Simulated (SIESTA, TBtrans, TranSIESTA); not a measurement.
# Green-function transport: B chain with one Li atom in line (relaxed at zero bias, lead layers held), part 3 of 4

Aim: how much does the transmission of B chain with one Li atom in line (relaxed at zero bias, lead layers held) hang on the level of theory, and what does each level cost? The current runs along the third cell vector; the first and last atoms are layers of the leads.

SIESTA 5.4.2, TranSIESTA 5.4.2 and TBtrans 5.4.2; PBE, numerical atomic orbitals (DZP), PseudoDojo norm-conserving files converted to PSML; other levels are named step by step (the session's first sound run).

So far, conductance (G₀): step 5 (transmission at zero bias, case PBE, DZP) 0.0205. Also open channels of the lead: step 5 2.00.

## (6) The junction at zero bias, case basis TZP, energy shift 0.002 Ry

This step: PBE, numerical atomic orbitals (TZP), PseudoDojo norm-conserving files converted to PSML; open system by non-equilibrium Green functions (TranSIESTA 5.4.2).

Changed here: basis TZP, energy shift 0.002 Ry. A smaller basis is cheaper as a rule and a larger one more complete; the conductance shows what that is worth. The electrode was run again at this level first.

DEV.fdf reads:

```
SystemLabel DEV
NumberOfAtoms 15
NumberOfSpecies 2
%block ChemicalSpeciesLabel
  1 5 B
  2 3 Li
%endblock ChemicalSpeciesLabel
LatticeConstant 1.0 Ang
%block LatticeVectors
  9.000000 0.000000 0.000000
  0.000000 9.000000 0.000000
  0.000000 0.000000 24.459200
%endblock LatticeVectors
AtomicCoordinatesFormat Ang
%block AtomicCoordinatesAndAtomicSpecies
  4.500000 4.500000 0.775000 1
  4.500000 4.500000 2.325000 1
  4.500000 4.500000 3.875000 1
  4.500000 4.500000 5.425000 1
  4.500000 4.500000 6.975000 1
  4.500000 4.500000 8.516991 1
  4.500000 4.500000 10.139298 1
  4.500000 4.500000 12.229600 2
  4.500000 4.500000 14.319904 1
  4.500000 4.500000 15.942210 1
  4.500000 4.500000 17.484200 1
  4.500000 4.500000 19.034200 1
  4.500000 4.500000 20.584200 1
  4.500000 4.500000 22.134200 1
  4.500000 4.500000 23.684200 1
%endblock AtomicCoordinatesAndAtomicSpecies
XC.Functional GGA
XC.Authors PBE
PAO.BasisSize TZP
PAO.EnergyShift 0.002 Ry
PAO.SplitNorm 0.15
Mesh.Cutoff 300 Ry
ElectronicTemperature 300 K
Spin non-polarized
MaxSCFIterations 200
SCF.MustConverge true
SCF.DM.Tolerance 0.002
SCF.H.Tolerance 0.03 eV
TS.SCF.DM.Tolerance 0.0001
TS.SCF.H.Tolerance 2.205e-04 Ry
SCF.Mixer.Method Pulay
SCF.Mixer.Weight 0.1
SCF.Mixer.History 10
WriteMullikenPop 1
PAO.Polarization.NonPerturbative true
%block kgrid.MonkhorstPack
  1 0 0 0.0
  0 1 0 0.0
  0 0 7 0.0
%endblock kgrid.MonkhorstPack
%block TS.Elecs
  Left
  Right
%endblock TS.Elecs
%block TS.Elec.Left
  HS ELEC.TSHS
  chemical-potential Left
  semi-inf-direction -A3
  electrode-position 1
  bulk true
  Eta 0.0001 eV
  Out-of-core true
  tbt.Out-of-core false
%endblock TS.Elec.Left
%block TS.Elec.Right
  HS ELEC.TSHS
  chemical-potential Right
  semi-inf-direction +A3
  electrode-position end -1
  bulk true
  Eta 0.0001 eV
  Out-of-core true
  tbt.Out-of-core false
%endblock TS.Elec.Right
%block TS.ChemPots
  Left
  Right
%endblock TS.ChemPots
%block TS.ChemPot.Left
  mu V/2
  contour.eq
    begin
      C-Left
      T-Left
    end
%endblock TS.ChemPot.Left
%block TS.Contour.C-Left
  part circle
  from -70.0 eV + V/2 to -10 kT + V/2
  points 40
  method g-legendre
%endblock TS.Contour.C-Left
%block TS.Contour.T-Left
  part tail
  from prev to inf
  points 10
  method g-fermi
%endblock TS.Contour.T-Left
%block TS.ChemPot.Right
  mu -V/2
  contour.eq
    begin
      C-Right
      T-Right
    end
%endblock TS.ChemPot.Right
%block TS.Contour.C-Right
  part circle
  from -70.0 eV - V/2 to -10 kT - V/2
  points 40
  method g-legendre
%endblock TS.Contour.C-Right
%block TS.Contour.T-Right
  part tail
  from prev to inf
  points 10
  method g-fermi
%endblock TS.Contour.T-Right
TS.Elecs.Neglect.Principal true
TS.Contours.Eq.Pole 2.5 eV
%block TS.Contours.nEq
  neq
%endblock TS.Contours.nEq
%block TS.Contour.nEq.neq
  part line
  from -|V|/2 - 5 kT to |V|/2 + 5 kT
  delta 0.02 eV
  method mid-rule
%endblock TS.Contour.nEq.neq
SaveElectrostaticPotential true
DM.UseSaveDM true
SolutionMethod transiesta
TS.Voltage 0 eV
TS.SCF.dQ.Converge false
TS.Contours.nEq.Eta 0.005 eV
```

The run is started by

```console
OMP_NUM_THREADS=1 mpirun -n 2 siesta DEV.fdf > long.scf0.out
```

What it wrote:

```text
[...]
initatomlists: Number of atoms, orbitals, and projectors:     15   245   120
siesta: k-grid: Number of k-points = 4
ts: Voltage                                         =    0.0000 Volts
Attempting to read DM, EDM from TSDE file... Failed...
Attempting to read DM from file... Failed...
InitMesh: MESH = 96 x 96 x 256 = 2359296
[...]
iscf     Eharris(eV)        E_KS(eV)     FreeEng(eV)     dDmax    Ef(eV) dHmax(eV)
[...]
ts-scf:   36    -1806.793039    -1806.794677    -1806.794677  0.000447 -5.891594  0.001049
[...]
ts-q:    14.329    14.956     0.455    14.956     0.455  0.337E-01
ts-scf:   39    -1806.791281    -1806.791383    -1806.791383  0.000031 -5.891594  0.000105
[...]
SCF Convergence by DM+H criterion
max |DM_out - DM_in|         :     0.0000307715
max |H_out - H_in|      (eV) :     0.0001054560
     Q(TS) - Q(dev)          :     0.0336639977
SCF cycle converged after 39 iterations
Total charge                  [Q]  :     45.03366
Excess charge                [dQ]  :  3.36640E-02
siesta:         Total =   -1284.674954
siesta:         Fermi =      -5.891594
dhscf: Vacuum level (max, mean) =   -0.207445   -0.248793 eV
Job completed
```

Elapsed: 2.3 min, on 2 MPI ranks of Arm Neoverse V1, shared host; peak memory 0.95 GiB.

The open region is not held to a fixed charge; it ends 0.034 electron over neutrality, which can shift levels.

## (7) Transmission at zero bias, case basis TZP, energy shift 0.002 Ry

This step: PBE, numerical atomic orbitals (TZP), PseudoDojo norm-conserving files converted to PSML; open system by non-equilibrium Green functions (TBtrans 5.4.2).

TBT.fdf reads:

```
TS.Voltage 0 eV
%block TBT.k
  1 0 0 0.0
  0 1 0 0.0
  0 0 1 0.0
%endblock TBT.k
%block TBT.Contour.line
  from -2.0125 eV to 2.0125 eV
  delta 0.025 eV
  method mid-rule
%endblock TBT.Contour.line
TBT.T.Bulk true
TBT.DOS.Gf true
TBT.T.Eig 3
TBT.Elecs.Eta 0.0001 eV
TBT.DOS.A true
TBT.Current.Orb true
%include DEV.fdf
```

The run is started by

```console
OMP_NUM_THREADS=1 mpirun -n 2 tbtrans TBT.fdf > long.tbt0.out
```

What it wrote:

```text
[set-up: chosen lines alone; mixer, timer, moment and ruler lines and repeats of a warning are left out throughout]
                           *  WELCOME TO TBtrans  *
reinit: Reading from file TBT.fdf
reinit: System Label: DEV
tbt: Number of transport k-points = 1
tbt: Electronic temperature (reference)             =  300.0000 K
tbt: No applied bias
tbt:           >> Electrodes <<
tbt: >> Left
tbt:   Chemical shift                               =    0.000000 eV
tbt:   Electronic temperature                       =  300.000000 K
[...]
Overlap          :  S(83,185)|@R=2 =   0.00
 Right principal cell is extending out with 64 elements:
    Atom 1 connects with atom 5
    Orbital 15 connects with orbital 83
    Hamiltonian value: |H(15,338)|@R=-2 =  0.192E-06 eV
    Overlap          :  S(15,338)|@R=-2 =   0.00
Region (5): [A]-device
  [ 6 -- 10 ]
  [ 1 -- 5 ]
  [ 6 -- 9 ]
  [ 11 -- 15 ]
  [ 7 -- 10 ]
Region (2): [TRI] device region
tbt: [memory] sum of electrode and sparse: 1.672 MB
tbt: Estimated file size of DEV.TBT.nc: 4.135 MB
[...]
Currents (ensure entire Fermi function window):
Left -> Right, V [V] / I [A]:  0.00000     V /  0.00000     A
Left -> Right, V [V] / P [W]:  0.00000     V /  0.00000     W
```

Elapsed: 5.3 s, on 2 MPI ranks; peak memory 0.18 GiB.

One spin; set to 0 where a lead has no channel. Table of transmission by energy, zero at the Fermi level:

energy (eV), transmission and a bar:
```
   -2.000     0.0000 
   -1.800     0.0000 
   -1.600     0.0000 
   -1.400     0.0000 
   -1.200     0.0000 
   -1.000     0.0000 
   -0.800     0.0013 
   -0.600     0.0033 #
   -0.400     0.0057 ##
   -0.200     0.0086 ###
    0.000     0.0121 ####
    0.200     0.0162 #####
    0.400     0.0210 #######
    0.600     0.0267 #########
    0.800     0.0331 ###########
    1.000     0.0405 #############
    1.200     0.0488 ################
    1.400     0.0580 ###################
    1.600     0.0682 ######################
    1.800     0.0793 ##########################
    2.000     0.0914 ##############################
```

The conductance is 0.0121 G0, 0.59 times that of the case PBE, DZP. The largest eigenchannels at the Fermi level pass 0.0060 and 0.0060. The thermopower is negative, since T(E) rises through the Fermi level.

## (8) The junction at zero bias, case functional LDA

This step: LDA, numerical atomic orbitals (DZP), PseudoDojo norm-conserving files converted to PSML; open system by non-equilibrium Green functions (TranSIESTA 5.4.2).

Changed here: functional LDA. The functional moves the levels of the channel against the Fermi level. The electrode was run again at this level first.

Changes to DEV.fdf since step 6:

```diff
@@ -31,6 +31,6 @@
 %endblock AtomicCoordinatesAndAtomicSpecies
-XC.Functional GGA
-XC.Authors PBE
-PAO.BasisSize TZP
-PAO.EnergyShift 0.002 Ry
+XC.Functional LDA
+XC.Authors PW92
+PAO.BasisSize DZP
+PAO.EnergyShift 0.01 Ry
 PAO.SplitNorm 0.15
```

The run is started by

```console
OMP_NUM_THREADS=1 mpirun -n 2 siesta DEV.fdf > lda.scf0.out
```

What it wrote:

```text
[...]
initatomlists: Number of atoms, orbitals, and projectors:     15   188   120
siesta: k-grid: Number of k-points = 4
ts: Voltage                                         =    0.0000 Volts
Attempting to read DM, EDM from TSDE file... Failed...
Attempting to read DM from file... Failed...
InitMesh: MESH = 96 x 96 x 256 = 2359296
[...]
iscf     Eharris(eV)        E_KS(eV)     FreeEng(eV)     dDmax    Ef(eV) dHmax(eV)
[...]
ts-scf:   13    -1798.913188    -1798.895794    -1798.895794  0.000334 -5.725670  0.015125
[...]
ts-q:    13.465    13.757     1.372    13.757     1.372 -0.300E-02
ts-scf:   16    -1798.920401    -1798.920826    -1798.920826  0.000008 -5.725670  0.000074
[...]
SCF Convergence by DM+H criterion
max |DM_out - DM_in|         :     0.0000078287
max |H_out - H_in|      (eV) :     0.0000737311
     Q(TS) - Q(dev)          :    -0.0029989477
SCF cycle converged after 16 iterations
Total charge                  [Q]  :     44.99700
Excess charge                [dQ]  : -2.99895E-03
siesta:         Total =   -1282.368104
siesta:         Fermi =      -5.725670
dhscf: Vacuum level (max, mean) =   -0.145165   -0.206508 eV
Job completed
```

It took 29 s on 2 MPI ranks; peak memory 0.73 GiB.

The open region is not held to a fixed charge; it ends 0.003 electron under neutrality, which is small.

## (9) T(E) at 0 V, case functional LDA

This step: LDA, numerical atomic orbitals (DZP), PseudoDojo norm-conserving files converted to PSML; open system by non-equilibrium Green functions (TBtrans 5.4.2).

TBT.fdf is that of step 7.

The run is started by

```console
OMP_NUM_THREADS=1 mpirun -n 2 tbtrans TBT.fdf > lda.tbt0.out
```

What it wrote:

```text
[set-up: chosen lines alone; mixer, timer, moment and ruler lines and repeats of a warning are left out throughout]
                           *  WELCOME TO TBtrans  *
reinit: Reading from file TBT.fdf
reinit: System Label: DEV
tbt: Number of transport k-points = 1
tbt: Electronic temperature (reference)             =  300.0000 K
tbt: No applied bias
tbt:           >> Electrodes <<
tbt: >> Left
tbt:   Chemical shift                               =    0.000000 eV
tbt:   Electronic temperature                       =  300.000000 K
[...]
tbt:   Electronic temperature                       =  300.000000 K
tbt:   Electrode self-energy imaginary Eta          =  0.1000E-03 eV
ts:              >> TBtrans contour <<
 Left principal cell is perfect!
 Right principal cell is perfect!
Region (5): [A]-device
  [ 6 -- 10 ]
  [ 1 -- 5 ]
  [ 6 -- 8 ]
  [ 11 -- 15 ]
  [ 8 -- 10 ]
Region (2): [TRI] device region
tbt: [memory] sum of electrode and sparse: 827.859 kB
tbt: Estimated file size of DEV.TBT.nc: 1.997 MB
[...]
Currents (ensure entire Fermi function window):
Left -> Right, V [V] / I [A]:  0.00000     V /  0.00000     A
Left -> Right, V [V] / P [W]:  0.00000     V /  0.00000     W
```

Wall time 2.8 s (2 MPI ranks); peak memory 0.19 GiB.

One spin; set to 0 where a lead has no channel. Transmission against energy, zero at the Fermi level:

energy (eV), transmission and a bar:
```
   -2.000      0.000 
   -1.800      0.000 
   -1.600      0.000 
   -1.400      0.000 
   -1.200      0.000 
   -1.000      0.000 
   -0.800      0.003 #
   -0.600      0.006 ##
   -0.400      0.011 ###
   -0.200      0.016 ####
    0.000      0.022 #####
    0.200      0.028 #######
    0.400      0.035 ########
    0.600      0.044 ##########
    0.800      0.053 ############
    1.000      0.063 ###############
    1.200      0.074 #################
    1.400      0.086 ####################
    1.600      0.099 #######################
    1.800      0.113 ##########################
    2.000      0.128 ##############################
```

The conductance is 0.0216 G0, 5.2 % over that of the case PBE, DZP. The largest eigenchannels at the Fermi level pass 0.011 and 0.011. The thermopower is negative, since T(E) rises through the Fermi level.

## (10) Self-consistent junction, 0 V, case basis SZP

This step: PBE, numerical atomic orbitals (SZP), PseudoDojo norm-conserving files converted to PSML; open system by non-equilibrium Green functions (TranSIESTA 5.4.2).

Changed here: basis SZP. A smaller basis is cheaper as a rule and a larger one more complete; the conductance shows what that is worth. The electrode was run again at this level first.

Changes to DEV.fdf since step 8:

```diff
@@ -31,5 +31,5 @@
 %endblock AtomicCoordinatesAndAtomicSpecies
-XC.Functional LDA
-XC.Authors PW92
-PAO.BasisSize DZP
+XC.Functional GGA
+XC.Authors PBE
+PAO.BasisSize SZP
 PAO.EnergyShift 0.01 Ry
```

The run is started by

```console
OMP_NUM_THREADS=1 mpirun -n 2 siesta DEV.fdf > szp.scf0.out
```

What it wrote:

```text
[...]
initatomlists: Number of atoms, orbitals, and projectors:     15   131   120
siesta: k-grid: Number of k-points = 4
ts: Voltage                                         =    0.0000 Volts
Attempting to read DM, EDM from TSDE file... Failed...
Attempting to read DM from file... Failed...
InitMesh: MESH = 96 x 96 x 256 = 2359296
[...]
iscf     Eharris(eV)        E_KS(eV)     FreeEng(eV)     dDmax    Ef(eV) dHmax(eV)
[...]
ts-scf:    7    -1773.434803    -1773.474034    -1773.474034  0.000368 -6.342666  0.014173
[...]
ts-q:    14.107    14.341     0.839    14.341     0.839  0.165E-02
ts-scf:   10    -1773.486056    -1773.495716    -1773.495716  0.000069 -6.342666  0.000148
[...]
SCF Convergence by DM+H criterion
max |DM_out - DM_in|         :     0.0000689736
max |H_out - H_in|      (eV) :     0.0001482025
     Q(TS) - Q(dev)          :     0.0016486471
SCF cycle converged after 10 iterations
Total charge                  [Q]  :     45.00165
Excess charge                [dQ]  :  1.64865E-03
siesta:         Total =   -1276.763454
siesta:         Fermi =      -6.342666
dhscf: Vacuum level (max, mean) =   -0.067675   -0.189662 eV
Job completed
```

Elapsed: 34 s, on 2 MPI ranks; peak memory 0.71 GiB.

The open region is not held to a fixed charge; it ends 0.0016 electron over neutrality, which is small. The largest force on an atom between the electrode layers and over 3 Å from them is 0.87 eV/Å.

## (11) Transmission at zero bias, case basis SZP

This step: PBE, numerical atomic orbitals (SZP), PseudoDojo norm-conserving files converted to PSML; open system by non-equilibrium Green functions (TBtrans 5.4.2).

TBT.fdf is that of step 9.

The run is started by

```console
OMP_NUM_THREADS=1 mpirun -n 2 tbtrans TBT.fdf > szp.tbt0.out
```

What it wrote:

```text
[set-up: chosen lines alone; mixer, timer, moment and ruler lines and repeats of a warning are left out throughout]
                           *  WELCOME TO TBtrans  *
reinit: Reading from file TBT.fdf
reinit: System Label: DEV
tbt: Number of transport k-points = 1
tbt: Electronic temperature (reference)             =  300.0000 K
tbt: No applied bias
tbt:           >> Electrodes <<
tbt: >> Left
tbt:   Chemical shift                               =    0.000000 eV
tbt:   Electronic temperature                       =  300.000000 K
[...]
tbt:   Electronic temperature                       =  300.000000 K
tbt:   Electrode self-energy imaginary Eta          =  0.1000E-03 eV
ts:              >> TBtrans contour <<
 Left principal cell is perfect!
 Right principal cell is perfect!
Region (5): [A]-device
  [ 6 -- 10 ]
  [ 1 -- 5 ]
  [ 6 -- 8 ]
  [ 11 -- 15 ]
  [ 8 -- 10 ]
Region (2): [TRI] device region
tbt: [memory] sum of electrode and sparse: 444.027 kB
tbt: Estimated file size of DEV.TBT.nc: 1.168 MB
[...]
Currents (ensure entire Fermi function window):
Left -> Right, V [V] / I [A]:  0.00000     V /  0.00000     A
Left -> Right, V [V] / P [W]:  0.00000     V /  0.00000     W
```

It took 1.4 s on 2 MPI ranks; peak memory 0.19 GiB.

One spin; set to 0 where a lead has no channel. Transmission against energy, zero at the Fermi level:

```tsv
energy (eV)	transmission
-2.000	0
-1.900	0
-1.800	0
-1.700	0
-1.600	0
-1.500	0
-1.400	0
-1.300	0
-1.200	0
-1.100	0
-1.000	0
-0.900	0
-0.800	0.0120
-0.700	0.00355
-0.600	0.00292
-0.500	0.00323
-0.400	0.00386
-0.300	0.00469
-0.200	0.00567
-0.100	0.00678
0.000	0.00800
0.100	0.00935
0.200	0.0108
0.300	0.0124
0.400	0.0141
0.500	0.0160
0.600	0.0180
0.700	0.0201
0.800	0.0224
0.900	0.0248
1.000	0.0275
1.100	0.0303
1.200	0.0333
1.300	0.0365
1.400	0.0399
1.500	0.0435
1.600	0.0474
1.700	0.0515
1.800	0.0558
1.900	0.0604
2.000	0.0652
```

The conductance is 0.00801 G0, 0.39 times that of the case PBE, DZP. The largest eigenchannels at the Fermi level pass 0.0040 and 0.0040. The thermopower is negative, since T(E) rises through the Fermi level. By hand: Mott's formula S = −(π²k²T/3e) d ln T/dE has the factor 7.33 µV/K × eV at 300 K; T(−0.05 eV) = 0.007374 and T(+0.05 eV) = 0.008660 give a slope of 1.61 per eV and S ≈ -11.8 µV/K, against -11.8 from the full integral.

## (12) The junction at zero bias, case basis SZ

This step: PBE, numerical atomic orbitals (SZ), PseudoDojo norm-conserving files converted to PSML; open system by non-equilibrium Green functions (TranSIESTA 5.4.2).

Changed here: basis SZ. A smaller basis is cheaper as a rule and a larger one more complete; the conductance shows what that is worth. The electrode was run again at this level first.

Changes to DEV.fdf since step 10:

```diff
@@ -33,3 +33,3 @@
 XC.Authors PBE
-PAO.BasisSize SZP
+PAO.BasisSize SZ
 PAO.EnergyShift 0.01 Ry
```

The run is started by

```console
OMP_NUM_THREADS=1 mpirun -n 2 siesta DEV.fdf > sz.scf0.out
```

What it wrote:

```text
[...]
initatomlists: Number of atoms, orbitals, and projectors:     15    58   120
siesta: k-grid: Number of k-points = 4
ts: Voltage                                         =    0.0000 Volts
Attempting to read DM, EDM from TSDE file... Failed...
Attempting to read DM from file... Failed...
InitMesh: MESH = 96 x 96 x 256 = 2359296
[...]
iscf     Eharris(eV)        E_KS(eV)     FreeEng(eV)     dDmax    Ef(eV) dHmax(eV)
[...]
ts-scf:   15    -1738.637618    -1738.635707    -1738.635707  0.000064 -7.007419  0.005704
[...]
ts-q:    13.464    13.777     1.367    13.777     1.367  0.217E-01
ts-scf:   18    -1738.631436    -1738.631494    -1738.631494  0.000002 -7.007419  0.000080
[...]
SCF Convergence by DM+H criterion
max |DM_out - DM_in|         :     0.0000019152
max |H_out - H_in|      (eV) :     0.0000802511
     Q(TS) - Q(dev)          :     0.0217416223
SCF cycle converged after 18 iterations
Total charge                  [Q]  :     45.02174
Excess charge                [dQ]  :  2.17416E-02
siesta:         Total =   -1272.132045
siesta:         Fermi =      -7.007419
dhscf: Vacuum level (max, mean) =   -0.000061   -0.291716 eV
Job completed
```

It took 39 s on 2 MPI ranks; peak memory 0.63 GiB.

The open region is not held to a fixed charge; it ends 0.022 electron over neutrality, which is small.

(Continued in part 4 of 4.)

[Logs are printed without paths, hosts, clocks, repeated set-up lines and the standing remarks that a program may print on its own settings, such as how far it seeks lower states.]

[Hosts, paths, dates, database ids (printed as entryN), source tags and the programs' standing remarks are cut or masked in the printed files.]

[The hand estimate by Mott's formula is printed only where it lies within 25 % of the full integral.]
